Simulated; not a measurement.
# Calculated records

```cif
data_in2tes
_symmetry_space_group_name_H-M 'P 1'
_symmetry_Int_Tables_number 1
_cell_length_a 4.1018
_cell_length_b 4.1018
_cell_length_c 31.7213
_cell_angle_alpha 90.000
_cell_angle_beta 90.000
_cell_angle_gamma 120.000
_cell_volume 462.19
loop_
_atom_site_label
_atom_site_type_symbol
_atom_site_fract_x
_atom_site_fract_y
_atom_site_fract_z
_atom_site_occupancy
Te1 Te 0.33333 0.66667 0.28372 1
In2 In 0.00000 0.00000 0.33159 1
In3 In 0.00000 0.00000 0.41965 1
S4 S 0.33333 0.66667 0.45298 1
Te5 Te 0.66667 0.33333 0.54710 1
In6 In 0.33333 0.66667 0.59488 1
In7 In 0.33333 0.66667 0.68298 1
S8 S 0.66667 0.33333 0.71628 1
_calc_subject 'In2STe bilayer (AB) in a perpendicular field'
_calc_method 'plane-wave DFT, PBE-D3(BJ), built-in PAW (and 4 further levels or steps)'
_calc_program 'unnamed code'
_calc_settings_of_one_run 'cutoff 420 eV, 12×12×1 k-mesh, smearing width 0.02585 eV, 2 layers, stack In2STe bilayer (AB), PAW set soft 2'
_calc_cost '13 runs, 6.7 min in all on 8 threads of Intel Xeon at 2.60GHz (Ice Lake), shared host (the runs of this entry)'
_calc_notes 'The program’s warnings: xc potential rough in thin density. Semilocal functionals give gaps that are too small, and excitons are not included. The field series itself is without spin-orbit coupling.'
_calc_gap_without_field '0.496 eV'
_calc_ionisation_energy_upper_face '5.64 eV'
_calc_electron_affinity_upper_face '5.15 eV'
_calc_step_between_the_vacuum_levels '0.835 eV'
_calc_equivalent_conductor_thickness_atoms_held '14.9 Å'
_calc_equivalent_conductor_thickness_atoms_relaxed '15.1 Å'
_calc_largest_split_over_2k_that_stays_linear_in_k_at_0p2_v_a '0.935 eV Å'
```

[Logs are printed without paths, hosts, clocks, repeated set-up lines and the standing remarks that a program may print on its own settings, such as how far it seeks lower states.]

[Hosts, paths, dates, database ids (printed as entryN), source tags and the programs' standing remarks are cut or masked in the printed files.]

[Maps of the electrostatic potential energy from the program leave out the sawtooth potential of an applied field or a dipole correction, so their vacuum need not be flat; planar profiles and work functions include it.]
